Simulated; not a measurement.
# Simulated STM of Cu(100)-(3x1)-Si surface alloy, part 2 of 3

What would an STM show on Cu(100)-(3x1)-Si surface alloy at several biases?

Plane-wave DFT, PBE-D3(BJ), built-in PAW (the session's first sound run).

So far, work function, upper face (eV): step 2 (relaxation) 4.64.

### 3. Band densities for the images

This step: plane-wave DFT, PBE-D3(BJ), built-in PAW; Tersoff-Hamann images.

In the Tersoff-Hamann model the current follows the density of the states between the Fermi level and the bias, at the tip's place. That density is a faint tail, so the mesh is dense, empty bands are added and converged tightly, and narrow windows give the spectrum.

input.yaml reads:

```yaml
crystal:
  lattice:
    - [7.6579664403, 0.0, 0.0]
    - [0.0, 2.5526554801, 0.0]
    - [0.0, 0.0, 22.715]
  atoms:
    - { symbol: Cu, position: [0.1666666667, 0.5, 0.3742020691] }
    - { symbol: Cu, position: [0.5000000017, 0.5, 0.3742020691] }
    - { symbol: Cu, position: [0.8333333317, 0.5, 0.3742020691] }
    - { symbol: Cu, position: [1.7e-09, 0.0, 0.4536649791] }
    - { symbol: Cu, position: [0.3333333317, 0.0, 0.4536649791] }
    - { symbol: Cu, position: [0.6666666667, 0.0, 0.4536649791] }
    - { symbol: Cu, position: [0.1666666667, 0.5, 0.5331021369] }
    - { symbol: Cu, position: [0.5008570273, 0.5, 0.5321465766] }
    - { symbol: Cu, position: [0.832476306, 0.5, 0.5321465766] }
    - { symbol: Cu, position: [-0.0023171491, 0.0, 0.610081586] }
    - { symbol: Cu, position: [0.3356504824, 0.0, 0.610081586] }
    - { symbol: Si, position: [0.6666666667, 0.0, 0.6100331714] }
kpoints:
  mp_grid: { grid: [8, 24, 1] }
hamiltonian:
  xc: pbe
  dispersion: d3bj
scf:
  occupations: { method: fermi_dirac, width: 0.05 }
  convergence: { dr2_threshold: 1.0e-09 }
  n_extra_bands: 25
efield:
  axis: 3
  dipole_correction: true
  ramp_position: 0.97
  ramp_width: 0.06
output:
  band_densities:
    - { e_range: [-0.2, 0] }
    - { e_range: [-0.7, 0] }
    - { e_range: [-1.5, 0] }
    - { e_range: [0, 0.2] }
    - { e_range: [0, 0.7] }
    - { e_range: [0, 1.5] }
    - { e_range: [-2.0, -1.8] }
    - { e_range: [-1.8, -1.6] }
    - { e_range: [-1.6, -1.4] }
    - { e_range: [-1.4, -1.2] }
    - { e_range: [-1.2, -1.0] }
    - { e_range: [-1.0, -0.8] }
    - { e_range: [-0.8, -0.6] }
    - { e_range: [-0.6, -0.4] }
    - { e_range: [-0.4, -0.2] }
    - { e_range: [0.2, 0.4] }
    - { e_range: [0.4, 0.6] }
    - { e_range: [0.6, 0.8] }
    - { e_range: [0.8, 1.0] }
    - { e_range: [1.0, 1.2] }
    - { e_range: [1.2, 1.4] }
    - { e_range: [1.4, 1.6] }
    - { e_range: [1.6, 1.8] }
    - { e_range: [1.8, 2.0] }
  band_residual_tolerance: 0.0001
  dos: { projected: true, e_range: [-5, 4] }
  write_potential: true
  write_density: true
  volumetric_format: npy
```

Run with:

```console
> dft run input.yaml --threads 4 --pin off --max-ram 6144MiB --backend cpu --events-out ev --progress --plain --runs-dir out
```

Numbers of over 12 decimals in the logs are rounded to 6 here.

The program printed:

```text
[...]
Crystal: 12 atoms, lattice volume = 444.036 Å³
Basis set: ecut = 420 eV, 8699 PW (Γ)
Bands: 132, of which v1, the nominal top of the filled ones, is band 107 counted from 1 (106 counted from 0)
Symmetry: 4 space group operations
[...]
k-points: 65 of 192
[...]
SCF iter   1: F=—  HF=-73514.161069 eV  |F-HF|=—  |Δ(HF+E_count)|=         —  Δρ=2.01e-3  dr2=8.03e-2  ethr=1.77e-3  p=-0.005 e·Å  D=-2.11e-3 V/Å  ΔV_dip=0.05 eV  dr2_dipole=1.41e-2  V_vac-E_F(+/−)=4.50/4.45 eV  ⟨swp⟩=8.1  Hψ=38526  notcnv=0  defer=626
[...]
SCF iter  14: F=-73514.175776 eV  HF=-73514.175776 eV  |F-HF|=2.91e-10  |Δ(HF+E_count)|=  5.82e-11  Δρ=2.08e-7  dr2=1.54e-10  ethr=1.00e-12  p=-0.010 e·Å  D=-4.05e-3 V/Å  ΔV_dip=0.09 eV  dr2_dipole=9.05e-12  V_vac-E_F(+/−)=4.63/4.54 eV  ⟨swp⟩=4.0  Hψ=19666  notcnv=0
SCF 1 converged in 14 iterations: F = -73514.175776 eV  dr2 = 1.54e-10
[...]
SCF converged after 14 iterations
Free energy (F): -73514.175776 eV
[...]
Internal energy: -73514.144909 eV  (E = F + TS)
E sigma→0 (E₀):  -73514.160343 eV
Entropy (-TS):   -0.030867 eV (-2.572 meV/atom)
Fermi energy:    2.207326 eV
Dipole field:    D = -0.004049 V/Å  (p = -0.009937 e·Å, saw-weighted, corrected)
Work function:   Φ+ = 4.6302 eV   Φ− = 4.5382 eV
[...]
--- Band table (eV; the first three rows and the last of 65) ---
  k-point 0: bands = [... 103 lower, 0.6823, 0.7136, 0.7223, 0.7791, 1.3942, 1.5876, 2.6974, 3.8264, ... 21 higher]
  k-point 1: bands = [... 103 lower, 0.6993, 0.7112, 0.7467, 0.7726, 1.4638, 1.6605, 2.7778, 3.8854, ... 21 higher]
  k-point 2: bands = [... 103 lower, 0.6998, 0.7149, 0.7587, 0.9277, 1.6447, 1.8525, 2.9968, 4.0577, ... 21 higher]
  k-point 64: bands = [... 103 lower, 2.4618, 2.6376, 2.6723, 3.0536, 3.2531, 3.5578, 4.2367, 5.2738, ... 21 higher]
--- Band densities, each state counted as filled ---
  window                                       electrons  max residual (eV)  cut levels
  e_range: [-0.2, 0]                            0.927083             2.7e-6           0
  e_range: [-0.7, 0]                            3.145833             2.7e-6           0
  e_range: [-1.5, 0]                           10.010417             2.7e-6           0
  e_range: [0, 0.2]                             0.572917             2.5e-5           0
  e_range: [0, 0.7]                             2.677083             3.5e-5           0
  e_range: [0, 1.5]                             5.718750             3.9e-5           0
  e_range: [-2, -1.8]                           9.291667             2.4e-6           0
  e_range: [-1.8, -1.6]                        10.427083             1.8e-6           0
  e_range: [-1.6, -1.4]                         6.895833             2.3e-6           0
  e_range: [-1.4, -1.2]                         1.489583             1.4e-6           0
  e_range: [-1.2, -1]                           1.239583             1.8e-6           0
  e_range: [-1, -0.8]                           0.947917             1.7e-6           0
  e_range: [-0.8, -0.6]                         0.916667             2.2e-6           0
  e_range: [-0.6, -0.4]                         1.062500             2.5e-6           0
  e_range: [-0.4, -0.2]                         0.802083             2.4e-6           0
  e_range: [0.2, 0.4]                           0.906250             3.4e-5           0
  e_range: [0.4, 0.6]                           0.864583             3.5e-5           0
  e_range: [0.6, 0.8]                           0.822917             2.9e-5           0
  e_range: [0.8, 1]                             0.552083             2.9e-5           0
  e_range: [1, 1.2]                             0.729167             3.6e-5           0
  e_range: [1.2, 1.4]                           0.854167             3.8e-5           0
  e_range: [1.4, 1.6]                           0.802083             3.9e-5           0
  e_range: [1.6, 1.8]                           0.781250             4.6e-5           0
  e_range: [1.8, 2]                             0.739583             3.4e-5           0
```

Wall time 6.5 min (4 threads of Arm Neoverse N1, shared host); peak memory 4.1 GiB; 26 min of CPU time.

Numbers from this step:

```
energy at zero smearing        : -73514.1603 eV
work function, upper face      : 4.630 eV
work function, lower face      : 4.538 eV
dipole along the normal        : -0.009937 e·Å
decay constant at -0.2 V       : 1.173 Å⁻¹
decay constant at -0.7 V       : 1.174 Å⁻¹
decay constant at -1.5 V       : 1.206 Å⁻¹
decay constant at +0.2 V       : 1.181 Å⁻¹
decay constant at +0.7 V       : 1.120 Å⁻¹
decay constant at +1.5 V       : 1.051 Å⁻¹
step between the vacuum levels : 0.09197 eV
```

Tip height over the top atom over a1 and a2. Constant current at the density 3.734e-06 e/Å^3, sample bias +0.2 V.

Values in Å, 12 rows by 16 columns, each cell a mean:
```
3.98 3.98 3.98 3.98 3.98 3.98 3.99 4.00 4.03 4.06 4.08 4.08 4.06 4.03 4.00 3.99
3.98 3.98 3.98 3.98 3.98 3.98 3.99 4.00 4.02 4.05 4.07 4.07 4.05 4.02 4.00 3.99
3.98 3.98 3.98 3.98 3.98 3.98 3.98 3.99 4.01 4.04 4.05 4.05 4.03 4.01 3.99 3.98
3.97 3.98 3.97 3.97 3.98 3.97 3.97 3.98 4.00 4.02 4.04 4.04 4.02 4.00 3.98 3.97
3.97 3.97 3.97 3.97 3.97 3.97 3.97 3.97 3.99 4.01 4.02 4.02 4.01 3.98 3.97 3.97
3.97 3.97 3.97 3.97 3.97 3.97 3.97 3.97 3.98 4.00 4.01 4.01 4.00 3.98 3.97 3.97
3.97 3.97 3.97 3.97 3.97 3.97 3.97 3.97 3.98 4.00 4.02 4.02 4.00 3.98 3.97 3.97
3.97 3.97 3.97 3.97 3.97 3.97 3.97 3.98 3.99 4.01 4.03 4.03 4.01 3.99 3.98 3.97
3.98 3.98 3.98 3.98 3.98 3.98 3.98 3.99 4.01 4.03 4.05 4.05 4.03 4.00 3.99 3.98
3.98 3.98 3.98 3.98 3.98 3.98 3.98 4.00 4.02 4.05 4.06 4.06 4.04 4.02 3.99 3.98
3.98 3.98 3.98 3.98 3.98 3.98 3.99 4.00 4.03 4.06 4.08 4.08 4.06 4.03 4.00 3.99
3.98 3.98 3.98 3.98 3.98 3.98 3.99 4.01 4.03 4.06 4.08 4.08 4.06 4.03 4.00 3.99
```
Columns: a1 from 0 to 0.963; rows upwards: a2 from 0 to 0.944.

Tip height over the top atom over a1 and a2. Constant current at the density 7.901e-04 e/Å^3, sample bias +0.7 V.

Values in Å, 12 rows by 16 columns, each cell a mean:
```
2.56 2.58 2.59 2.59 2.58 2.55 2.50 2.47 2.49 2.56 2.61 2.61 2.56 2.48 2.47 2.51
2.55 2.58 2.58 2.58 2.57 2.55 2.49 2.45 2.47 2.53 2.58 2.58 2.53 2.46 2.45 2.50
2.54 2.56 2.57 2.57 2.56 2.53 2.47 2.42 2.42 2.48 2.53 2.53 2.48 2.42 2.42 2.48
2.53 2.56 2.56 2.56 2.55 2.52 2.46 2.39 2.38 2.43 2.48 2.47 2.43 2.37 2.39 2.46
2.52 2.55 2.56 2.56 2.55 2.51 2.44 2.36 2.33 2.37 2.41 2.41 2.36 2.32 2.36 2.44
2.51 2.54 2.55 2.55 2.54 2.51 2.43 2.34 2.30 2.34 2.38 2.38 2.34 2.30 2.35 2.44
2.51 2.55 2.56 2.56 2.54 2.51 2.44 2.35 2.32 2.36 2.40 2.40 2.35 2.32 2.36 2.44
2.52 2.55 2.56 2.56 2.55 2.52 2.45 2.37 2.35 2.40 2.45 2.45 2.40 2.35 2.38 2.45
2.54 2.56 2.57 2.57 2.56 2.53 2.47 2.41 2.41 2.47 2.52 2.52 2.47 2.41 2.41 2.47
2.55 2.57 2.58 2.58 2.57 2.54 2.49 2.44 2.45 2.52 2.57 2.56 2.51 2.45 2.44 2.49
2.56 2.58 2.59 2.59 2.58 2.55 2.50 2.46 2.48 2.55 2.60 2.60 2.55 2.48 2.47 2.50
2.56 2.58 2.59 2.59 2.58 2.56 2.51 2.47 2.50 2.57 2.62 2.61 2.56 2.49 2.47 2.51
```
Columns: a1 from 0 to 0.963; rows upwards: a2 from 0 to 0.944.

Tip height over the top atom over a1 and a2. Constant current at the density 1.902e-03 e/Å^3, sample bias +1.5 V.

Ten even steps from '0' (2.29 Å) to '9' (2.61 Å):
```
999999999986555678887655568
899999999876544577877544567
899999999876544567776544567
899999999876433456665433467
889999998875322345554322357
789999998765321234443212356
788888888764210123332101246
788888888764200012221000246
788888888764200012221000246
788888888764200012221000246
788888888764210123332101246
789999998765321234443212356
889999998875322345554322357
899999999876433456665433467
899999999876544567776544567
899999999876544577877544567
999999999986555678887655568
999999999986555678887655568
```
Columns: a1 from 0 to 0.963; rows upwards: a2 from 0 to 0.944.

Tip height over the top atom over a1 and a2. Constant current at the density 6.740e-04 e/Å^3, sample bias -0.7 V.

Ten even steps from '0' (2.33 Å) to '9' (2.69 Å):
```
455555555443345789998754334
455555555443335689998653334
455555555433234678987643233
445555554432224578887542223
344555544332113467776431123
344444444321112456665421112
344444444321001345654310012
334444443320001245554210002
334444443320000245554200002
334444443320001245554210002
344444444321001345654310012
344444444321112456665421112
344555544332113467776431123
445555554432224578887542223
455555555433234678987643233
455555555443335689998653334
455555555443345789998754334
555555555543345789998754334
```
Columns: a1 from 0 to 0.963; rows upwards: a2 from 0 to 0.944.

Density over a1 and a2. Constant height 4 Å over the top atom, sample bias +1.5 V.

Values in units of 1e-4 e/Å³, 12 rows by 16 columns, each cell a mean:
```
1.1 1.1 1.2 1.2 1.1 1.0 0.9 0.8 0.7 0.6 0.6 0.6 0.6 0.7 0.8 0.9
1.1 1.1 1.2 1.2 1.1 1.0 0.9 0.8 0.7 0.6 0.6 0.6 0.6 0.7 0.8 0.9
1.0 1.1 1.2 1.2 1.1 1.0 0.9 0.8 0.7 0.6 0.6 0.6 0.6 0.7 0.8 0.9
1.0 1.1 1.2 1.2 1.1 1.0 0.9 0.8 0.7 0.6 0.6 0.6 0.6 0.7 0.8 0.9
1.0 1.1 1.2 1.2 1.1 1.0 0.9 0.8 0.7 0.6 0.6 0.6 0.6 0.7 0.8 0.9
1.0 1.1 1.2 1.2 1.1 1.0 0.9 0.8 0.7 0.6 0.6 0.6 0.6 0.7 0.8 0.9
1.0 1.1 1.2 1.2 1.1 1.0 0.9 0.8 0.7 0.6 0.6 0.6 0.6 0.7 0.8 0.9
1.0 1.1 1.2 1.2 1.1 1.0 0.9 0.8 0.7 0.6 0.6 0.6 0.6 0.7 0.8 0.9
1.0 1.1 1.2 1.2 1.1 1.0 0.9 0.8 0.7 0.6 0.6 0.6 0.6 0.7 0.8 0.9
1.0 1.1 1.2 1.2 1.1 1.0 0.9 0.8 0.7 0.6 0.6 0.6 0.6 0.7 0.8 0.9
1.1 1.1 1.2 1.2 1.1 1.0 0.9 0.8 0.7 0.6 0.6 0.6 0.6 0.7 0.8 0.9
1.1 1.1 1.2 1.2 1.1 1.0 0.9 0.8 0.7 0.6 0.6 0.6 0.6 0.7 0.8 0.9
```
Columns: a1 from 0 to 0.963; rows upwards: a2 from 0 to 0.944.

Local density of states 4 A over the top atom against energy, zero at the Fermi level; values in e/(Å³ eV):

```
energy (eV)  mean over the cell  over Si (atom 12)  over Cu (atom 10)
      -1.90              1.4e-5             8.6e-6             1.8e-5
      -1.70              1.2e-5             7.8e-6             1.5e-5
      -1.50              1.3e-5             1.6e-5             1.1e-5
      -1.30              9.6e-6             1.1e-5             9.4e-6
      -1.10              8.7e-6             1.1e-5             8.3e-6
      -0.90              2.0e-5             1.7e-5             2.2e-5
      -0.70              2.4e-5             3.1e-5             2.1e-5
      -0.50              3.1e-5             3.7e-5             3.0e-5
      -0.30              3.2e-5             3.3e-5             3.3e-5
      -0.10              3.2e-5             3.7e-5             3.2e-5
       0.10              1.9e-5             2.3e-5             1.8e-5
       0.30              5.1e-5             3.0e-5             6.5e-5
       0.50              5.6e-5             4.3e-5             6.5e-5
       0.70              5.0e-5             4.1e-5             5.6e-5
       0.90              2.8e-5             2.7e-5             3.1e-5
       1.10              5.5e-5             4.2e-5             6.3e-5
       1.30              1.0e-4             4.2e-5             1.4e-4
       1.50              1.3e-4             8.8e-5             1.5e-4
       1.70              1.9e-4             1.4e-4             2.2e-4
       1.90              1.7e-4             1.3e-4             1.9e-4
```

States from 0 to 0.2 eV. Planar mean of the window's density against height over the top atom:

```
height over the top atom (Å)  planar mean of the window's density (e/Å³)
                        1.50                                     0.00114
                        1.75                                      6.7e-4
                        2.00                                      3.9e-4
                        2.25                                      2.2e-4
                        2.50                                      1.2e-4
                        2.75                                      7.0e-5
                        3.00                                      3.9e-5
                        3.25                                      2.2e-5
                        3.50                                      1.2e-5
                        3.75                                      6.7e-6
                        4.00                                      3.7e-6
                        4.25                                      2.1e-6
                        4.50                                      1.1e-6
                        4.75                                      6.3e-7
                        5.00                                      3.5e-7
                        5.25                                      1.9e-7
                        5.50                                      1.1e-7
                        5.75                                      5.8e-8
                        6.00                                      3.2e-8
                        6.25                                      1.8e-8
                        6.50                                      9.8e-9
                        6.75                                      5.4e-9
                        7.00                                      3.0e-9
```

Projected DOS per atom over height of the atomic layer and energy from the Fermi level. Layers: Cu3 Cu3 Cu3 Cu2Si from below.

Values in states/eV, 22 rows by 4 columns, each cell a mean:
```
0.26 0.16 0.11 0.25
0.27 0.13 0.12 0.21
0.07 0.08 0.09 0.17
0.08 0.10 0.12 0.22
0.12 0.12 0.14 0.27
0.13 0.15 0.18 0.27
0.15 0.18 0.18 0.31
0.19 0.18 0.18 0.25
0.22 0.24 0.24 0.37
0.25 0.22 0.20 0.36
0.34 0.26 0.28 0.47
0.38 0.32 0.30 0.45
0.82 0.46 0.35 0.55
5.38 2.99 1.71 1.58
5.11 3.48 2.89 3.86
4.91 3.42 2.86 3.66
2.92 2.61 2.96 2.81
2.15 3.32 3.84 1.81
1.74 2.49 2.55 1.43
0.95 2.36 2.39 0.88
0.65 1.94 2.52 0.77
0.43 1.04 1.33 0.51
```
Columns: height of the atomic layer (Å) from 8.5 to 13.9; rows upwards: energy from the Fermi level (eV) from -4.97 to 3.92.

Band density in the ca plane at fractional y = 0.000, with atoms of Cu and Si within 0.2 Å of it.

Ten steps, logarithmic in the rise over the least value, from '0' (0.00 Å⁻³) to '9' (0.13 Å⁻³), each cell a mean:
```
00000011222224774322222588432100000000000000
00000112222223443222222354322100000000000000
00000112222222222223222333322100000000000000
00000122232222222223333344432100000000000000
00000122222222332222233455543210000000000000
00000112222224664322233445654210000000000000
00000112222226995322223224654210000000000000
00000112222225885322223334654210000000000000
00000112222223443222233445553210000000000000
00000122232222222223333445443110000000000000
00000112222222222223323333332100000000000000
00000112222222332222222233322100000000000000
00000012222224663222222476322100000000000000
00000011222225995322212699432100000000000000
00000011222224774222222587432100000000000000
00000012222222443222222454332100000000000000
00000012232222222222222333322100000000000000
00000012232222222222222233322100000000000000
00000012222222322222222343332100000000000000
00000011222223663222222576432100000000000000
00000011222225995222212698432100000000000000
```
Columns run along c (16.0 Å, from fractional 0.22 to 0.92 of the cell), rows up along a (7.7 Å). Atoms in or near the plane, at fractional coordinates: Cu at (0.45, 0.00), Cu at (0.45, 0.33), Cu at (0.45, 0.67), Cu at (0.61, 0.00), Cu at (0.61, 0.34), Si at (0.61, 0.67).

Band density in the ca plane at fractional y = 0.000, with atoms of Cu and Si within 0.2 Å of it.

Ten steps, logarithmic in the rise over the least value, from '0' (0.00 Å⁻³) to '9' (0.43 Å⁻³), each cell a mean:
```
00000011222225884322212588432100000000000000
00000112222223443222222354321100000000000000
00000112222222222222222233321100000000000000
00000122332222222222223334332100000000000000
00000122332222332222223445543110000000000000
00000122222224664322233444553210000000000000
00000112222226995322233324554210000000000000
00000112222225885322233334554210000000000000
00000122222223443222233445543210000000000000
00000122332222222222223344432100000000000000
00000122332222222222222333322100000000000000
00000112222222322222222233321100000000000000
00000112222224663222222476432100000000000000
00000011222225995322212699532100000000000000
00000011222224884322222687432100000000000000
00000011222222443222222454332100000000000000
00000012222222222222222333332100000000000000
00000012222221222222222333322100000000000000
00000012222222232222222344332100000000000000
00000011222223664222222576432100000000000000
00000011222225995322212698532100000000000000
```
Columns run along c (16.0 Å, from fractional 0.22 to 0.92 of the cell), rows up along a (7.7 Å). Atoms in or near the plane, at fractional coordinates: Cu at (0.45, 0.00), Cu at (0.45, 0.33), Cu at (0.45, 0.67), Cu at (0.61, 0.00), Cu at (0.61, 0.34), Si at (0.61, 0.67).

Band density in the ca plane at fractional y = 0.000, with atoms of Cu and Si within 0.2 Å of it.

Ten steps, logarithmic in the rise over the least value, from '0' (0.0 Å⁻³) to '9' (1.6 Å⁻³), each cell a mean:
```
00000001111115884211112587421000000000000000
00000011111113442111111344211000000000000000
00000011221111111111111122211000000000000000
00000011221111111111112222221000000000000000
00000011121112332111122333331100000000000000
00000011111114774211123323432100000000000000
00000011111126995211123212442100000000000000
00000011111125885211123223442100000000000000
00000011111113443111122333432100000000000000
00000011221111111111112233321000000000000000
00000011222111111111111122211000000000000000
00000011111112222111111233211000000000000000
00000011111114664211111476321000000000000000
00000001111116995211112698421000000000000000
00000001111115884211112587421000000000000000
00000011111112443111112344321000000000000000
00000011121111111111111222211000000000000000
00000011122111111111111222211000000000000000
00000011111112222111111233221000000000000000
00000001111114664211112466321000000000000000
00000001111116995211112698421000000000000000
```
Columns run along c (16.0 Å, from fractional 0.22 to 0.92 of the cell), rows up along a (7.7 Å). Atoms in or near the plane, at fractional coordinates: Cu at (0.45, 0.00), Cu at (0.45, 0.33), Cu at (0.45, 0.67), Cu at (0.61, 0.00), Cu at (0.61, 0.34), Si at (0.61, 0.67).

By hand: a state at energy E under a flat barrier decays with κ = 0.512 √(barrier in eV) Å⁻¹. For the window at +0.2 V the mean barrier is 4.63 − (+0.10) = 4.53 eV, so κ = 1.09 Å⁻¹ for states at the zone centre; the fit gives 1.18 Å⁻¹. It is larger, as for states with momentum along the surface, which decay faster.

Over the biases and setpoints the corrugation runs from 0.092 to 0.42 Å.

(Continued in part 3 of 3.)

[Logs are printed without paths, hosts, clocks, repeated set-up lines and the standing remarks that a program may print on its own settings, such as how far it seeks lower states.]

[Hosts, paths, dates, database ids (printed as entryN), source tags and the programs' standing remarks are cut or masked in the printed files.]
